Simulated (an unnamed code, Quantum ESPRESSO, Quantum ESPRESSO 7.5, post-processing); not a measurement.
# 1T-ZrS2, layer by layer

Aim: screening, gap and ionisation potential of 1T-ZrS2 against the number of layers.

Calculated with Quantum ESPRESSO 7.5; plane-wave DFT, PBE, GBRV ultrasoft pseudopotentials (geometry by the unnamed code with PAW datasets; geometry under PBE and PBE-D3(BJ)).

## Step 1: Set-up

The cell holds 3 atoms: 2 S and 1 Zr. Cell: a = 3.680 Å, b = 3.680 Å, c = 20.151 Å, α = 90.0°, β = 90.0°, γ = 120.0°. It derives from ZrS2. Vacuum lies along c.

## Step 2: Geometry from the unnamed code, 1 layer

A relaxation in the unnamed code fixes the structure of this slab for the runs on it.

Input file input.yaml:

```yaml
crystal:
  lattice:
    - [3.68, 0.0, 0.0]
    - [-1.84, 3.1869734859, 0.0]
    - [0.0, 0.0, 20.1508041302]
  atoms:
    - { symbol: S, position: [0.6666666667, 0.3333333333, 0.4218193947] }
    - { symbol: Zr, position: [0.0, 0.0, 0.5] }
    - { symbol: S, position: [0.3333333333, 0.6666666667, 0.5781806053] }
kpoints:
  mp_grid: { grid: [12, 12, 1] }
hamiltonian:
  xc: pbe
scf:
  occupations: { method: fermi_dirac, width: 0.05 }
  convergence: { dr2_threshold: 1.0e-08 }
efield:
  axis: 3
  dipole_correction: true
  ramp_position: 0.97
  ramp_width: 0.04
relax:
  f_tol: 0.01
  cell: { fix: [c, alpha, beta] }
output:
  write_potential: true
  write_density: true
  volumetric_format: npy
```

On the command line:

```bash
$ dft run input.yaml --threads 4 --pin off --max-ram 8192MiB --backend cpu --events-out ev --progress --plain --runs-dir out
```

Then come: self-consistent run, 1 layer: no field; potential by pp.x, 1 layer; ground state, 1 layer: field 0.1 V/Å; electrostatic potential, 1 layer; band structure, 1 layer: no field; polarisability from the dipole between 0 and 0.1 V/A, 1 layer; relaxation with the unnamed code, 2 layers; self-consistent run, 2 layers: no field; electrostatic potential, 2 layers; SCF with pw.x, 2 layers: field 0.1 V/Å; potential by pp.x, 2 layers; band structure, 2 layers: no field; polarisability from the dipole between 0 and 0.1 V/A, 2 layers; relaxation with the unnamed code, 3 layers; SCF with pw.x, 3 layers: no field; potential by pp.x, 3 layers; SCF with pw.x, 3 layers: field 0.1 V/Å; electrostatic potential, 3 layers; band structure, 3 layers: no field; polarisability from the dipole between 0 and 0.1 V/A, 3 layers; the series side by side; worked from the printed numbers. Settings of the main run: tefield on, dipfield on, cutoff 40 Ry, smearing, fd smearing, smearing width 0.004 Ry, edir 3, emaxpos 0.97, eopreg 0.04, eamp 0 Hartree a.u., nbnd 16, SCF threshold 1.00e-9 Ry, gbrv-pbe-1.5 potentials, 12×12×1 k-mesh, mpi ranks 4, pools 4, omp threads 1, 1 layers.

Q: Predict the 4πα/A of 1 layer; and gap along the path, 1 layer.

The sheet polarisability 4πα/A grows as 4.70, 9.56 and 14.42 Å for 1, 2 and 3 layers (PBE, GBRV ultrasoft). The last layer adds 5.74 Å between the outermost mean planes and 4.87 Å of 4πα/A; 1 − 1/ε = 0.848 gives ε = 6.6 along the normal for the stacked crystal at this spacing. The gap runs 1.21, 1.02 and 0.98 eV.

```
4πα/A of 1 layer                         : 4.70 Å
gap along the path, 1 layer              : 1.21 eV
Kohn-Sham ionisation potential, 1 layer  : 6.47 eV
4πα/A of 2 layers                        : 9.56 Å
gap along the path, 2 layers             : 1.02 eV
Kohn-Sham ionisation potential, 2 layers : 6.38 eV
4πα/A of 3 layers                        : 14.42 Å
gap along the path, 3 layers             : 0.98 eV
Kohn-Sham ionisation potential, 3 layers : 6.38 eV
```

The single layer was relaxed under plain PBE (a = 3.686 Å), the stacks with a dispersion correction (a = 3.641 Å for two layers), so the first step mixes stacking with a strain of -1.2 %. The nearest atoms of neighbouring layers lie 3.51 Å apart. With 1 − 1/ε so near one, ε is touchy: 0.1 Å more spacing would give ε = 6.0. One stacking was chosen. The ions are clamped in the field. Semilocal gaps are too small and shrink less with thickness than quasiparticle gaps, which also feel the screening by neighbours. Spin-orbit coupling is left out; depending on the atoms that carry the levels of interest, it can split and shift them by tens to hundreds of meV.

Measured cost of this study's runs, whether or not they are used above (ZrS2), on shared hosts:

| program | run | level | atoms | k-mesh | cutoff | hardware | runs | wall time |
| --- | --- | --- | --- | --- | --- | --- | --- | --- |
| unnamed code | cell relaxation | PBE | 3 | 12×12×1 | 420 eV | 4 threads of Arm Neoverse V2 | 1 | 7.6 s |
| unnamed code | cell relaxation | PBE-D3(BJ) | 6 | 12×12×1 | 420 eV | 4 threads of Arm Neoverse V2 | 1 | 24 s |
| unnamed code | cell relaxation | PBE-D3(BJ) | 9 | 12×12×1 | 420 eV | 4 threads of Arm Neoverse V2 | 1 | 56 s |

Each time is that of one step. Some steps read the files of earlier runs, which need not all be listed here.

[Logs are printed without paths, hosts, clocks, repeated set-up lines and the standing remarks that a program may print on its own settings, such as how far it seeks lower states.]

[Hosts, paths, dates, database ids (printed as entryN), source tags and the programs' standing remarks are cut or masked in the printed files.]

[Maps of the electrostatic potential energy from the unnamed code leave out the sawtooth potential of an applied field or a dipole correction, so their vacuum need not be flat; planar profiles and work functions include it.]
